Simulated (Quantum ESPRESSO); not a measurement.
# Thickness dependence of 2H-MoSSe, part 7 of 8

Aim: screening, gap and ionisation potential of 2H-MoSSe against the number of layers.

Quantum ESPRESSO 7.5; plane-wave DFT, PBE, GBRV ultrasoft pseudopotentials.

So far. Step 12 (Bands along a path, 1 layer: spin-orbit coupling): Along this path the valence top lies at K and the conduction bottom at K. Step 13 (Variable-cell relaxation, 2 layers):  The last row is no step: it is a fresh SCF in the final cell with a new plane-wave basis, +0 meV from the row before.

### 14. Self-consistent run, 2 layers: no field

Level of this step: plane-wave DFT, PBE, GBRV ultrasoft pseudopotentials (Quantum ESPRESSO 7.5).

Contents of n2.f0.in:

```
&control
  prefix = 'n2.f0'
  outdir = './out'
  pseudo_dir = './pseudo'
  calculation = 'scf'
  tprnfor = .true.
  tefield = .true.
  dipfield = .true.
/
&system
  ibrav = 0
  nat = 6
  ntyp = 3
  ecutwfc = 40
  ecutrho = 200
  occupations = 'smearing'
  smearing = 'fd'
  degauss = 0.004
  edir = 3
  emaxpos = 0.97
  eopreg = 0.04
  eamp = 0.0
  nbnd = 30
/
&electrons
  conv_thr = 1e-09
  mixing_beta = 0.4
  electron_maxstep = 120
  mixing_mode = 'plain'
/
ATOMIC_SPECIES
  Se  78.9710  se_pbe_v1.uspp.F.UPF
  Mo  95.9500  mo_pbe_v1.uspp.F.UPF
  S   32.0600  s_pbe_v1.4.uspp.F.UPF
CELL_PARAMETERS angstrom
  3.21630288900000 0.00000000000000 0.00000000000000
  -1.60815144500000 2.78540000800000 0.00000000000000
  0.00000000000000 0.00000000000000 27.08614275600000
ATOMIC_POSITIONS crystal
  Se  0.333333333300 0.666666666700 0.324644609600
  Mo  0.000000000000 0.000000000000 0.387733599500
  S   0.333333333300 0.666666666700 0.444279389800
  Se  0.000000000000 0.000000000000 0.556284250100
  Mo  0.333333333300 0.666666666700 0.619374361300
  S   0.000000000000 0.000000000000 0.675945562400
K_POINTS automatic
  12 12 1 0 0 0
```

The run is started by

```console
$ OMP_NUM_THREADS=1 mpirun -n 4 pw.x -nk 4 -in n2.f0.in > n2.f0.out
```

Output:

```text
[banner, memory and clock lines left out]
Program PWSCF v.7.5 starts
[...]
number of electrons       =        52.00
     number of Kohn-Sham states=           30
     kinetic-energy cutoff     =      40.0000  Ry
     charge density cutoff     =     200.0000  Ry
[...]
number of k points=    74  Fermi-Dirac smearing, width (Ry)=  0.0040
[...]
Dense  grid:    78333 G-vectors     FFT dimensions: (  27,  27, 240)
[...]
negative rho (up, down):  3.164E-03 0.000E+00
[...]
Starting wfcs are   42 randomized atomic wfcs
[...]
negative rho (up, down):  3.220E-03 0.000E+00
[...]
estimated scf accuracy    <       0.40692297 Ry
[...]
negative rho (up, down):  2.208E-03 0.000E+00
[...]
estimated scf accuracy    <     100.47195534 Ry
[...]
negative rho (up, down):  2.075E-03 0.000E+00
[...]
estimated scf accuracy    <       0.69716476 Ry
[...]
negative rho (up, down):  2.024E-03 0.000E+00
[...]
estimated scf accuracy    <       0.08047654 Ry
[...]
negative rho (up, down):  2.009E-03 0.000E+00
[...]
estimated scf accuracy    <       0.11890853 Ry
[...]
negative rho (up, down):  2.030E-03 0.000E+00
[...]
estimated scf accuracy    <       0.03437378 Ry
[...]
negative rho (up, down):  2.065E-03 0.000E+00
[...]
estimated scf accuracy    <       0.03163600 Ry
[...]
negative rho (up, down):  2.080E-03 0.000E+00
[...]
estimated scf accuracy    <       0.02445184 Ry
[...]
negative rho (up, down):  2.120E-03 0.000E+00
[...]
estimated scf accuracy    <       0.02064609 Ry
[...]
negative rho (up, down):  2.133E-03 0.000E+00
[...]
estimated scf accuracy    <       0.01372098 Ry
[...]
negative rho (up, down):  3.076E-03 0.000E+00
[...]
estimated scf accuracy    <       0.01319883 Ry
[...]
negative rho (up, down):  3.068E-03 0.000E+00
[...]
estimated scf accuracy    <       0.00722033 Ry
[...]
negative rho (up, down):  2.995E-03 0.000E+00
[...]
estimated scf accuracy    <       0.00499326 Ry
[...]
negative rho (up, down):  3.218E-03 0.000E+00
[...]
estimated scf accuracy    <       0.00137365 Ry
[...]
negative rho (up, down):  3.180E-03 0.000E+00
[...]
estimated scf accuracy    <       0.00138424 Ry
[...]
negative rho (up, down):  3.174E-03 0.000E+00
[...]
estimated scf accuracy    <       0.00002205 Ry
[...]
negative rho (up, down):  3.192E-03 0.000E+00
[...]
estimated scf accuracy    <       0.00009065 Ry
[...]
negative rho (up, down):  3.204E-03 0.000E+00
[...]
estimated scf accuracy    <       0.00002222 Ry
[...]
negative rho (up, down):  3.216E-03 0.000E+00
[...]
estimated scf accuracy    <       0.00000363 Ry
[...]
negative rho (up, down):  3.217E-03 0.000E+00
[...]
estimated scf accuracy    <       0.00000327 Ry
[...]
negative rho (up, down):  3.218E-03 0.000E+00
[...]
estimated scf accuracy    <       0.00000049 Ry
[...]
negative rho (up, down):  3.219E-03 0.000E+00
[...]
estimated scf accuracy    <       0.00000003 Ry
[...]
negative rho (up, down):  3.219E-03 0.000E+00
[...]
estimated scf accuracy    <       0.00000002 Ry
[...]
negative rho (up, down):  3.219E-03 0.000E+00
[...]
Total length         49.1380 bohr
[...]
estimated scf accuracy    <          1.3E-09 Ry
[...]
negative rho (up, down):  3.220E-03 0.000E+00
[...]
Computed dipole along edir(3) :
        Dipole               -0.1317 Ry au,         -0.3346 Debye
        Dipole field         -0.0010 Ry au,
        Potential amp.        0.0993 Ry
        Total length         49.1380 bohr
[...]
the Fermi energy is     2.7114 ev
!    total energy              =    -414.41720227 Ry
     estimated scf accuracy    <          6.0E-11 Ry
     smearing contrib. (-TS)   =      -0.00000143 Ry
     internal energy E=F+TS    =    -414.41720085 Ry
[...]
one-electron contribution =   -3099.84454723 Ry
     hartree contribution      =    1556.30244747 Ry
     xc contribution           =    -115.18253475 Ry
     ewald contribution        =    1244.30730065 Ry
     electric field correction =       0.00013301 Ry
     convergence has been achieved in  25 iterations
     negative rho (up, down):  3.220E-03 0.000E+00
[...]
Total force =     0.007375     Total SCF correction =     0.000049
[...]
```

Elapsed: 3.7 min, on 4 MPI ranks of Arm Neoverse V1, shared host; peak memory 0.82 GiB.

Read from the output:

```
free energy                          : -5638.4333 eV
Fermi energy                         : 2.711 eV
dipole along the normal              : -0.06966 e·Å
valence top, on the run's zero       : 2.311 eV
conduction bottom, on the run's zero : 3.200 eV
gap by band count                    : 0.8889 eV
```

### 15. Potential by pp.x, 2 layers

Contents of n2.f0.pot.in:

```
&inputpp
  prefix = 'n2.f0'
  outdir = './out'
  filplot = 'n2.f0.pot.dat'
  plot_num = 11
/
```

The run is started by

```console
$ OMP_NUM_THREADS=1 mpirun -n 4 pp.x -in n2.f0.pot.in > n2.f0.pot.out
```

Elapsed: 1.2 s, on 4 MPI ranks; peak memory 0.11 GiB.

This step gave:

```
slope of the potential above                                          : 1.98e-5 eV/Å
upper vacuum line continued to the top atoms, over the valence top    : 5.870 eV
slope of the potential below                                          : -2.91e-5 eV/Å
lower vacuum line continued to the bottom atoms, over the valence top : 4.463 eV
vacuum level at the upper face over the valence top of the mesh       : 5.870 eV
vacuum level at the lower face over the valence top of the mesh       : 4.463 eV
```

### 16. Self-consistent run, 2 layers: field 0.1 V/Å

n2.f1.in is the input of step 14 with these lines changed:

```diff
@@ -1,3 +1,3 @@
 &control
-  prefix = 'n2.f0'
+  prefix = 'n2.f1'
   outdir = './out'
@@ -21,3 +21,3 @@
   eopreg = 0.04
-  eamp = 0.0
+  eamp = 0.00194469
   nbnd = 30
@@ -29,2 +29,3 @@
   mixing_mode = 'plain'
+  startingpot = 'file'
 /
```

The run is started by

```console
$ cp -r out/n2.f0.save out/n2.f1.save
$ OMP_NUM_THREADS=1 mpirun -n 4 pw.x -nk 4 -in n2.f1.in > n2.f1.out
```

Output:

```text
[banner, memory and clock lines left out]
Program PWSCF v.7.5 starts
[...]
number of electrons       =        52.00
     number of Kohn-Sham states=           30
     kinetic-energy cutoff     =      40.0000  Ry
     charge density cutoff     =     200.0000  Ry
[...]
number of k points=    74  Fermi-Dirac smearing, width (Ry)=  0.0040
[...]
Dense  grid:    78333 G-vectors     FFT dimensions: (  27,  27, 240)
[...]
The initial density is read from file :
[...]
negative rho (up, down):  3.220E-03 0.000E+00
[...]
Starting wfcs are   42 randomized atomic wfcs
[...]
negative rho (up, down):  3.217E-03 0.000E+00
[...]
estimated scf accuracy    <       0.02615187 Ry
[...]
negative rho (up, down):  3.224E-03 0.000E+00
[...]
estimated scf accuracy    <       0.44122567 Ry
[...]
negative rho (up, down):  3.220E-03 0.000E+00
[...]
estimated scf accuracy    <       0.00034275 Ry
[...]
negative rho (up, down):  3.219E-03 0.000E+00
[...]
estimated scf accuracy    <       0.00005193 Ry
[...]
negative rho (up, down):  3.219E-03 0.000E+00
[...]
estimated scf accuracy    <       0.00002014 Ry
[...]
negative rho (up, down):  3.219E-03 0.000E+00
[...]
estimated scf accuracy    <       0.00000229 Ry
[...]
negative rho (up, down):  3.219E-03 0.000E+00
[...]
estimated scf accuracy    <       0.00000271 Ry
[...]
negative rho (up, down):  3.219E-03 0.000E+00
[...]
estimated scf accuracy    <       0.00000126 Ry
[...]
negative rho (up, down):  3.219E-03 0.000E+00
[...]
estimated scf accuracy    <       0.00000064 Ry
[...]
negative rho (up, down):  3.219E-03 0.000E+00
[...]
estimated scf accuracy    <       0.00000019 Ry
[...]
negative rho (up, down):  3.219E-03 0.000E+00
[...]
estimated scf accuracy    <       0.00000004 Ry
[...]
negative rho (up, down):  3.219E-03 0.000E+00
[...]
estimated scf accuracy    <          2.9E-09 Ry
[...]
negative rho (up, down):  3.219E-03 0.000E+00
[...]
estimated scf accuracy    <          1.5E-09 Ry
[...]
negative rho (up, down):  3.219E-03 0.000E+00
[...]
Computed dipole along edir(3) :
        Dipole               -0.0303 Ry au,         -0.0769 Debye
        Dipole field         -0.0002 Ry au,
        E field amplitude [Ha a.u.]:  1.9447E-03
        Potential amp.        0.2139 Ry
        Total length         49.1380 bohr
[...]
the Fermi energy is     2.7189 ev
!    total energy              =    -414.41688727 Ry
     estimated scf accuracy    <          6.6E-10 Ry
     smearing contrib. (-TS)   =      -0.00000257 Ry
     internal energy E=F+TS    =    -414.41688470 Ry
[...]
one-electron contribution =   -3099.81587444 Ry
     hartree contribution      =    1556.27378263 Ry
     xc contribution           =    -115.18221826 Ry
     ewald contribution        =    1244.30730065 Ry
     electric field correction =       0.00012471 Ry
     convergence has been achieved in  14 iterations
     negative rho (up, down):  3.219E-03 0.000E+00
[...]
Total force =     0.007442     Total SCF correction =     0.000165
[...]
```

Run time: 2.5 min. Hardware: 4 MPI ranks; peak memory 0.8 GiB; 9.9 min of CPU time.

Numbers from this step:

- free energy: -5638.4290 eV
- Fermi energy: 2.719 eV
- dipole along the normal: -0.01601 e·Å
- valence top, on the run's zero: 2.350 eV
- conduction bottom, on the run's zero: 3.170 eV
- gap by band count: 0.8202 eV

### 17. Electrostatic potential, 2 layers

Contents of n2.f1.pot.in:

```
&inputpp
  prefix = 'n2.f1'
  outdir = './out'
  filplot = 'n2.f1.pot.dat'
  plot_num = 11
/
```

The run is started by

```console
$ OMP_NUM_THREADS=1 mpirun -n 4 pp.x -in n2.f1.pot.in > n2.f1.pot.out
```

It took 1.2 s on 4 MPI ranks; peak memory 0.11 GiB; 4.5 s of CPU time.

This step gave:

```
slope of the potential above                                          : 0.1000 eV/Å
upper vacuum line continued to the top atoms, over the valence top    : 5.785 eV
slope of the potential below                                          : 0.09996 eV/Å
lower vacuum line continued to the bottom atoms, over the valence top : 4.510 eV
```

The slope in the vacuum is 0.100 eV/Å for an applied 0.10 V/Å, as it should be.

(Continued in part 8 of 8.)

[Logs are printed without paths, hosts, clocks, repeated set-up lines and the standing remarks that a program may print on its own settings, such as how far it seeks lower states.]

[Hosts, paths, dates, database ids (printed as entryN), source tags and the programs' standing remarks are cut or masked in the printed files.]

[Maps of the electrostatic potential energy from the unnamed code leave out the sawtooth potential of an applied field or a dipole correction, so their vacuum need not be flat; planar profiles and work functions include it.]
